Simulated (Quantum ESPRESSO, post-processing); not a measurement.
# 2H-MoSe2, 1 layer: k-mesh convergence, part 2 of 2

Wanted: the cheapest sound input for 2H-MoSe2, 1 layer, from a series that sets result against time.

Quantum ESPRESSO 7.5; plane-wave DFT, PBE, PseudoDojo norm-conserving pseudopotentials.

So far. Step 2 (Ground state: 22×22×1 points): Inside the slab this potential holds the local part of the pseudopotentials, which can be repulsive at the nuclei; only its value in the vacuum has a meaning of its own. Step 3 (Ground state: 16×16×1 points): Counted from each run's own zero (the valence top), the vacuum level differs from the first run's by +16 meV.

## (4) Ground state: 11×11×1 points

File c2.in:

```
&control
  prefix = 'c2'
  outdir = './out'
  pseudo_dir = './pseudo'
  calculation = 'scf'
  tprnfor = .true.
/
&system
  ibrav = 0
  nat = 3
  ntyp = 2
  ecutwfc = 78
  ecutrho = 312
  occupations = 'smearing'
  smearing = 'fd'
  degauss = 0.004
  assume_isolated = 'esm'
  esm_bc = 'bc1'
/
&electrons
  conv_thr = 1e-07
  mixing_beta = 0.4
  electron_maxstep = 120
  mixing_mode = 'local-TF'
/
ATOMIC_SPECIES
  Se  78.9710  Se.dojo-sr-pbe-0.4.1-standard.upf
  Mo  95.9500  Mo.dojo-sr-pbe-0.4.1-standard.upf
CELL_PARAMETERS angstrom
  3.32000000000000 0.00000000000000 0.00000000000000
  -1.66000000000000 2.87520434056434 0.00000000000000
  0.00000000000000 0.00000000000000 20.53106367355032
ATOMIC_POSITIONS crystal
  Se  0.333333333333 0.666666666667 -0.085993198640
  Mo  0.000000000000 0.000000000000 0.000000000000
  Se  0.333333333333 0.666666666667 0.085993198640
K_POINTS automatic
  11 11 1 0 0 0
```

Launch:

```console
$ OMP_NUM_THREADS=1 mpirun -n 4 pw.x -nk 4 -in c2.in > c2.out
```

Output:

```text
[banner, memory and clock lines left out]
Program PWSCF v.7.5 starts
[...]
Message from routine setup:
[...]
number of electrons       =        46.00
     number of Kohn-Sham states=           28
     kinetic-energy cutoff     =      78.0000  Ry
     charge density cutoff     =     312.0000  Ry
[...]
number of k points=    16  Fermi-Dirac smearing, width (Ry)=  0.0040
[...]
Dense  grid:   123201 G-vectors     FFT dimensions: (  36,  36, 225)
[...]
negative rho (up, down):  3.225E-05 0.000E+00
     Starting wfcs are   28 randomized atomic wfcs
[...]
estimated scf accuracy    <       0.40219536 Ry
[...]
estimated scf accuracy    <       0.09417172 Ry
[...]
estimated scf accuracy    <       0.04475878 Ry
[...]
negative rho (up, down):  2.449E-04 0.000E+00
[...]
estimated scf accuracy    <       0.05123938 Ry
[...]
estimated scf accuracy    <       0.04934948 Ry
[...]
estimated scf accuracy    <       0.09611185 Ry
[...]
estimated scf accuracy    <       0.20047491 Ry
[...]
estimated scf accuracy    <       0.14272289 Ry
[...]
estimated scf accuracy    <       0.13341198 Ry
[...]
estimated scf accuracy    <       0.00641391 Ry
[...]
estimated scf accuracy    <       0.00347106 Ry
[...]
estimated scf accuracy    <       0.00629658 Ry
[...]
estimated scf accuracy    <       0.00029918 Ry
[...]
estimated scf accuracy    <       0.00017564 Ry
[...]
negative rho (up, down):  8.960E-05 0.000E+00
[...]
estimated scf accuracy    <       0.00009852 Ry
[...]
estimated scf accuracy    <       0.00046659 Ry
[...]
negative rho (up, down):  4.886E-08 0.000E+00
[...]
estimated scf accuracy    <       0.00021652 Ry
[...]
estimated scf accuracy    <       0.00001056 Ry
[...]
negative rho (up, down):  9.731E-05 0.000E+00
[...]
estimated scf accuracy    <       0.00000161 Ry
[...]
negative rho (up, down):  6.335E-05 0.000E+00
[...]
estimated scf accuracy    <       0.00001225 Ry
[...]
estimated scf accuracy    <       0.00000748 Ry
[...]
negative rho (up, down):  2.057E-05 0.000E+00
[...]
estimated scf accuracy    <       0.00000194 Ry
[...]
negative rho (up, down):  2.086E-06 0.000E+00
[...]
estimated scf accuracy    <       0.00000028 Ry
[...]
the Fermi energy is    -4.5849 ev
!    total energy              =    -625.64009857 Ry
     estimated scf accuracy    <       0.00000002 Ry
     smearing contrib. (-TS)   =      -0.00000006 Ry
     internal energy E=F+TS    =    -625.64009851 Ry
[...]
one-electron contribution =    2341.36899398 Ry
     hartree contribution      =   -1185.12080025 Ry
     xc contribution           =    -117.36942793 Ry
     ewald contribution        =   -1664.51886430 Ry
     convergence has been achieved in  24 iterations
[...]
Total force =     0.074378     Total SCF correction =     0.001537
[...]
```

Elapsed: 3 min, on 4 MPI ranks of Arm Neoverse N1, shared host; peak memory 0.69 GiB.

Read from the output:

* Fermi energy: -4.585 eV
* valence top, on the run's zero: -5.251 eV
* conduction bottom, on the run's zero: -3.907 eV
* gap by band count: 1.344 eV
* vacuum line at the lower end of the cell, over the valence top: 5.251 eV
* vacuum line at the upper end of the cell, over the valence top: 5.251 eV

The program's own clock; routines nest. Time by routine:

```
     routine  wall time (s)  calls
       PWSCF          176.7      1
   electrons          173.5      1
     c_bands          124.6     25
     cegterg          112.9    100
       h_psi          91.65    909
        fftw          85.45  19990
    vloc_psi           80.8    909
     mix_rho           29.7     25
        ffts          17.66   2448
    sum_band          14.84     25
      calbec           5.41    925
  add_vuspsi            5.4    909
h_psi:calbec           5.18    909
    v_of_rho           3.94     25
```

Counted from each run's own zero (the valence top), the vacuum level differs from the first run's by +35 meV.

## (5) Self-consistent run: 8×8×1 points

c3.in, as its differences from the input of step 4:

```diff
@@ -1,3 +1,3 @@
 &control
-  prefix = 'c2'
+  prefix = 'c3'
   outdir = './out'
@@ -37,2 +37,2 @@
 K_POINTS automatic
-  11 11 1 0 0 0
+  8 8 1 0 0 0
```

Launch:

```console
$ OMP_NUM_THREADS=1 mpirun -n 4 pw.x -nk 4 -in c3.in > c3.out
```

Output:

```text
[banner, memory and clock lines left out]
Program PWSCF v.7.5 starts
[...]
Message from routine setup:
[...]
number of electrons       =        46.00
     number of Kohn-Sham states=           28
     kinetic-energy cutoff     =      78.0000  Ry
     charge density cutoff     =     312.0000  Ry
[...]
number of k points=    10  Fermi-Dirac smearing, width (Ry)=  0.0040
[...]
Dense  grid:   123201 G-vectors     FFT dimensions: (  36,  36, 225)
[...]
negative rho (up, down):  3.225E-05 0.000E+00
     Starting wfcs are   28 randomized atomic wfcs
[...]
estimated scf accuracy    <       0.40541414 Ry
[...]
estimated scf accuracy    <       0.09491582 Ry
[...]
estimated scf accuracy    <       0.04615402 Ry
[...]
negative rho (up, down):  6.251E-04 0.000E+00
[...]
estimated scf accuracy    <       0.05365328 Ry
[...]
estimated scf accuracy    <       0.05086130 Ry
[...]
estimated scf accuracy    <       0.07083653 Ry
[...]
estimated scf accuracy    <       0.11149139 Ry
[...]
estimated scf accuracy    <       0.04579278 Ry
[...]
estimated scf accuracy    <       0.03952615 Ry
[...]
estimated scf accuracy    <       0.00087890 Ry
[...]
estimated scf accuracy    <       0.00419133 Ry
[...]
estimated scf accuracy    <       0.00378944 Ry
[...]
estimated scf accuracy    <       0.00080538 Ry
[...]
estimated scf accuracy    <       0.00018338 Ry
[...]
negative rho (up, down):  8.537E-07 0.000E+00
[...]
estimated scf accuracy    <       0.00024447 Ry
[...]
estimated scf accuracy    <       0.00017178 Ry
[...]
negative rho (up, down):  2.519E-05 0.000E+00
[...]
estimated scf accuracy    <       0.00002435 Ry
[...]
negative rho (up, down):  1.027E-05 0.000E+00
[...]
estimated scf accuracy    <       0.00003247 Ry
[...]
negative rho (up, down):  5.119E-08 0.000E+00
[...]
estimated scf accuracy    <       0.00001678 Ry
[...]
negative rho (up, down):  3.260E-06 0.000E+00
[...]
estimated scf accuracy    <       0.00000676 Ry
[...]
negative rho (up, down):  8.054E-06 0.000E+00
[...]
estimated scf accuracy    <       0.00002559 Ry
[...]
negative rho (up, down):  1.175E-05 0.000E+00
[...]
estimated scf accuracy    <       0.00000685 Ry
[...]
estimated scf accuracy    <       0.00000037 Ry
[...]
the Fermi energy is    -4.5790 ev
!    total energy              =    -625.64007712 Ry
     estimated scf accuracy    <       0.00000002 Ry
     smearing contrib. (-TS)   =      -0.00000005 Ry
     internal energy E=F+TS    =    -625.64007707 Ry
[...]
one-electron contribution =    2341.36565697 Ry
     hartree contribution      =   -1185.11742379 Ry
     xc contribution           =    -117.36944595 Ry
     ewald contribution        =   -1664.51886430 Ry
     convergence has been achieved in  24 iterations
[...]
Total force =     0.073436     Total SCF correction =     0.001578
[...]
```

Wall time 2.3 min (4 MPI ranks); peak memory 0.63 GiB; 9 min of CPU time.

Read from the output:

| Item | Value |
| --- | --- |
| free energy | -8512.2669 eV |
| Fermi energy | -4.579 eV |
| valence top, on the run's zero | -5.289 eV |
| conduction bottom, on the run's zero | -3.825 eV |
| gap by band count | 1.464 eV |
| vacuum line at the lower end of the cell, over the valence top | 5.289 eV |
| vacuum line at the upper end of the cell, over the valence top | 5.289 eV |

The program's own clock; routines nest. Time by routine:

```
     routine  wall time (s)  calls
       PWSCF          135.8      1
   electrons          133.2      1
     c_bands          89.08     25
     cegterg           82.4     75
       h_psi          67.07    664
        fftw          62.54  14862
    vloc_psi          59.06    664
     mix_rho          28.84     25
        ffts          17.14   2378
    sum_band          11.01     25
  add_vuspsi              4    664
      calbec           3.99    676
    v_of_rho           3.89     25
h_psi:calbec           3.81    664
```

Counted from each run's own zero (the valence top), the vacuum level differs from the first run's by +73 meV.

## (6) Self-consistent run: 6×6×1 points

c4.in, as its differences from the input of step 5:

```diff
@@ -1,3 +1,3 @@
 &control
-  prefix = 'c3'
+  prefix = 'c4'
   outdir = './out'
@@ -37,2 +37,2 @@
 K_POINTS automatic
-  8 8 1 0 0 0
+  6 6 1 0 0 0
```

Launch:

```console
$ OMP_NUM_THREADS=1 mpirun -n 4 pw.x -nk 2 -in c4.in > c4.out
```

Output:

```text
[banner, memory and clock lines left out]
Program PWSCF v.7.5 starts
[...]
Message from routine setup:
[...]
number of electrons       =        46.00
     number of Kohn-Sham states=           28
     kinetic-energy cutoff     =      78.0000  Ry
     charge density cutoff     =     312.0000  Ry
[...]
number of k points=     7  Fermi-Dirac smearing, width (Ry)=  0.0040
[...]
Dense  grid:   123201 G-vectors     FFT dimensions: (  36,  36, 225)
[...]
negative rho (up, down):  3.225E-05 0.000E+00
     Starting wfcs are   28 randomized atomic wfcs
[...]
estimated scf accuracy    <       0.41487101 Ry
[...]
estimated scf accuracy    <       0.09406375 Ry
[...]
estimated scf accuracy    <       0.05172168 Ry
[...]
estimated scf accuracy    <       0.08628393 Ry
[...]
estimated scf accuracy    <       0.10690072 Ry
[...]
estimated scf accuracy    <       0.01359626 Ry
[...]
estimated scf accuracy    <       0.02013640 Ry
[...]
estimated scf accuracy    <       0.00452717 Ry
[...]
estimated scf accuracy    <       0.00146239 Ry
[...]
estimated scf accuracy    <       0.00449088 Ry
[...]
negative rho (up, down):  5.777E-05 0.000E+00
[...]
estimated scf accuracy    <       0.00009436 Ry
[...]
estimated scf accuracy    <       0.00014381 Ry
[...]
negative rho (up, down):  3.804E-04 0.000E+00
[...]
estimated scf accuracy    <       0.00003915 Ry
[...]
negative rho (up, down):  2.985E-04 0.000E+00
[...]
estimated scf accuracy    <       0.00009931 Ry
[...]
negative rho (up, down):  2.297E-04 0.000E+00
[...]
estimated scf accuracy    <       0.00006512 Ry
[...]
estimated scf accuracy    <       0.00002565 Ry
[...]
negative rho (up, down):  7.074E-07 0.000E+00
[...]
estimated scf accuracy    <       0.00000145 Ry
[...]
estimated scf accuracy    <       0.00000088 Ry
[...]
estimated scf accuracy    <       0.00000124 Ry
[...]
estimated scf accuracy    <       0.00000123 Ry
[...]
estimated scf accuracy    <       0.00000233 Ry
[...]
negative rho (up, down):  2.432E-05 0.000E+00
[...]
estimated scf accuracy    <       0.00000176 Ry
[...]
negative rho (up, down):  4.180E-06 0.000E+00
[...]
estimated scf accuracy    <       0.00000362 Ry
[...]
negative rho (up, down):  1.936E-05 0.000E+00
[...]
estimated scf accuracy    <       0.00000338 Ry
[...]
estimated scf accuracy    <       0.00000312 Ry
[...]
estimated scf accuracy    <       0.00000191 Ry
[...]
negative rho (up, down):  3.856E-06 0.000E+00
[...]
estimated scf accuracy    <       0.00000100 Ry
[...]
negative rho (up, down):  9.353E-06 0.000E+00
[...]
estimated scf accuracy    <       0.00000044 Ry
[...]
the Fermi energy is    -4.5808 ev
!    total energy              =    -625.64002443 Ry
     estimated scf accuracy    <       0.00000002 Ry
     smearing contrib. (-TS)   =      -0.00000014 Ry
     internal energy E=F+TS    =    -625.64002429 Ry
[...]
one-electron contribution =    2341.35510942 Ry
     hartree contribution      =   -1185.10675024 Ry
     xc contribution           =    -117.36951916 Ry
     ewald contribution        =   -1664.51886430 Ry
     convergence has been achieved in  29 iterations
[...]
Total force =     0.074686     Total SCF correction =     0.001915
[...]
```

The job ended after 1.8 min (4 MPI ranks; peak memory 0.44 GiB; 7 min of CPU time).

This step gave:

| Property | Result |
| --- | --- |
| free energy | -8512.2662 eV |
| Fermi energy | -4.581 eV |
| valence top, on the run's zero | -5.197 eV |
| conduction bottom, on the run's zero | -3.905 eV |
| gap by band count | 1.292 eV |
| vacuum line at the lower end of the cell, over the valence top | 5.197 eV |
| vacuum line at the upper end of the cell, over the valence top | 5.197 eV |

The program's own clock; routines nest. Time by routine:

```
     routine  wall time (s)  calls
       PWSCF            105      1
   electrons          103.2      1
     c_bands          71.64     30
     cegterg          67.31    120
       h_psi          55.86    900
        fftw          54.31  22134
    vloc_psi          49.93    900
     mix_rho          19.21     30
        ffts          11.29   3140
    sum_band           9.68     30
      calbec              3    916
  add_vuspsi           2.89    900
h_psi:calbec           2.88    900
    v_of_rho           2.38     30
```

Counted from each run's own zero (the valence top), the vacuum level differs from the first run's by -19 meV.

## (7) Ground state: 4×4×1 points

c5.in, as its differences from the input of step 6:

```diff
@@ -1,3 +1,3 @@
 &control
-  prefix = 'c4'
+  prefix = 'c5'
   outdir = './out'
@@ -37,2 +37,2 @@
 K_POINTS automatic
-  6 6 1 0 0 0
+  4 4 1 0 0 0
```

Launch:

```console
$ OMP_NUM_THREADS=1 mpirun -n 4 pw.x -nk 1 -in c5.in > c5.out
```

Output:

```text
[banner, memory and clock lines left out]
Program PWSCF v.7.5 starts
[...]
Message from routine setup:
[...]
number of electrons       =        46.00
     number of Kohn-Sham states=           28
     kinetic-energy cutoff     =      78.0000  Ry
     charge density cutoff     =     312.0000  Ry
[...]
number of k points=     4  Fermi-Dirac smearing, width (Ry)=  0.0040
[...]
Dense  grid:   123201 G-vectors     FFT dimensions: (  36,  36, 225)
[...]
negative rho (up, down):  3.225E-05 0.000E+00
     Starting wfcs are   28 randomized atomic wfcs
[...]
estimated scf accuracy    <       0.39826633 Ry
[...]
estimated scf accuracy    <       0.09179026 Ry
[...]
estimated scf accuracy    <       0.04940630 Ry
[...]
estimated scf accuracy    <       0.10273145 Ry
[...]
estimated scf accuracy    <       0.12222547 Ry
[...]
estimated scf accuracy    <       0.01946074 Ry
[...]
estimated scf accuracy    <       0.02036348 Ry
[...]
estimated scf accuracy    <       0.01045226 Ry
[...]
estimated scf accuracy    <       0.00045964 Ry
[...]
estimated scf accuracy    <       0.00469945 Ry
[...]
estimated scf accuracy    <       0.00233563 Ry
[...]
negative rho (up, down):  4.497E-06 0.000E+00
[...]
estimated scf accuracy    <       0.00118059 Ry
[...]
negative rho (up, down):  1.957E-04 0.000E+00
[...]
estimated scf accuracy    <       0.00775641 Ry
[...]
negative rho (up, down):  1.218E-04 0.000E+00
[...]
estimated scf accuracy    <       0.01809745 Ry
[...]
negative rho (up, down):  2.368E-04 0.000E+00
[...]
estimated scf accuracy    <       0.00654327 Ry
[...]
negative rho (up, down):  5.007E-04 0.000E+00
[...]
estimated scf accuracy    <       0.00360356 Ry
[...]
negative rho (up, down):  2.084E-04 0.000E+00
[...]
estimated scf accuracy    <       0.00015958 Ry
[...]
negative rho (up, down):  1.643E-06 0.000E+00
[...]
estimated scf accuracy    <       0.00003361 Ry
[...]
negative rho (up, down):  1.450E-05 0.000E+00
[...]
estimated scf accuracy    <       0.00002912 Ry
[...]
negative rho (up, down):  3.199E-05 0.000E+00
[...]
estimated scf accuracy    <       0.00000280 Ry
[...]
negative rho (up, down):  1.806E-06 0.000E+00
[...]
estimated scf accuracy    <       0.00000185 Ry
[...]
estimated scf accuracy    <       0.00000014 Ry
[...]
the Fermi energy is    -4.5993 ev
!    total energy              =    -625.64376518 Ry
     estimated scf accuracy    <       0.00000010 Ry
     smearing contrib. (-TS)   =      -0.00000001 Ry
     internal energy E=F+TS    =    -625.64376517 Ry
[...]
one-electron contribution =    2341.26245515 Ry
     hartree contribution      =   -1185.01739338 Ry
     xc contribution           =    -117.36996264 Ry
     ewald contribution        =   -1664.51886430 Ry
     convergence has been achieved in  23 iterations
[...]
Total force =     0.075613     Total SCF correction =     0.003542
[...]
```

Wall time 47 s (4 MPI ranks); peak memory 0.35 GiB.

Numbers from this step:

| Quantity | Value |
| --- | --- |
| free energy | -8512.3171 eV |
| Fermi energy | -4.599 eV |
| valence top, on the run's zero | -5.520 eV |
| conduction bottom, on the run's zero | -3.677 eV |
| gap by band count | 1.843 eV |
| vacuum line at the lower end of the cell, over the valence top | 5.520 eV |
| vacuum line at the upper end of the cell, over the valence top | 5.520 eV |

The program's own clock; routines nest. Time by routine:

```
     routine  wall time (s)  calls
       PWSCF          46.63      1
   electrons          45.64      1
     c_bands          33.47     24
     cegterg          32.68     96
       h_psi          26.36    879
        fftw          25.11  20286
    vloc_psi          23.48    879
     mix_rho           7.18     24
        ffts           4.08   2290
    sum_band           3.93     24
      calbec           1.47    895
h_psi:calbec           1.41    879
  add_vuspsi           1.39    879
    v_of_rho           1.08     24
```

Counted from each run's own zero (the valence top), the vacuum level differs from the first run's by +304 meV.

## (8) The series side by side

All levels:

```
         level  vacuum level over the valence top (eV)  its change from the first (meV)  energy from the first (meV an atom)  SCF iterations  wall time (s)  peak memory (GiB)  CPU time (s)
22×22×1 points                                   5.216                                0                                    0              23          472.4                0.9          1879
16×16×1 points                                   5.232                            16.47                             -7.71e-4              21          281.6               0.78          1117
11×11×1 points                                   5.251                            35.43                             0.007166              24          177.4               0.69           704
  8×8×1 points                                   5.289                            73.23                               0.1044              24          136.5               0.63         540.6
  6×6×1 points                                   5.197                           -18.96                               0.3436              29          105.5               0.44         418.9
  4×4×1 points                                    5.52                            303.7                               -16.62              23          47.31               0.35         187.5
```

## (9) What came out

```json
{
 "vacuum level over the valence top of the mesh, 22×22×1 points": "5.216 eV",
 "vacuum level over the valence top of the mesh, 16×16×1 points": "5.232 eV",
 "vacuum level over the valence top of the mesh, 11×11×1 points": "5.251 eV",
 "vacuum level over the valence top of the mesh, 8×8×1 points": "5.289 eV",
 "vacuum level over the valence top of the mesh, 6×6×1 points": "5.197 eV",
 "vacuum level over the valence top of the mesh, 4×4×1 points": "5.520 eV"
}
```

What this shows: The vacuum level over the valence top of the mesh, 16×16×1 points is 5.232 eV. Over the series the energy moves by up to 16.6 meV an atom and the vacuum level by up to 304 meV. The finest mesh is no multiple of three and misses K, where sheets of this type often have their valence top, so it is no sound reference for this level: compare the meshes that hold K among themselves. The times come from a shared host and are rough. Peak memory is sampled during the run and can miss the peak. The geometry is as built, not relaxed.

[Logs are printed without paths, hosts, clocks, repeated set-up lines and the standing remarks that a program may print on its own settings, such as how far it seeks lower states.]

[Hosts, paths, dates, database ids (printed as entryN), source tags and the programs' standing remarks are cut or masked in the printed files.]

[Maps of the electrostatic potential energy from the unnamed code leave out the sawtooth potential of an applied field or a dipole correction, so their vacuum need not be flat; planar profiles and work functions include it.]
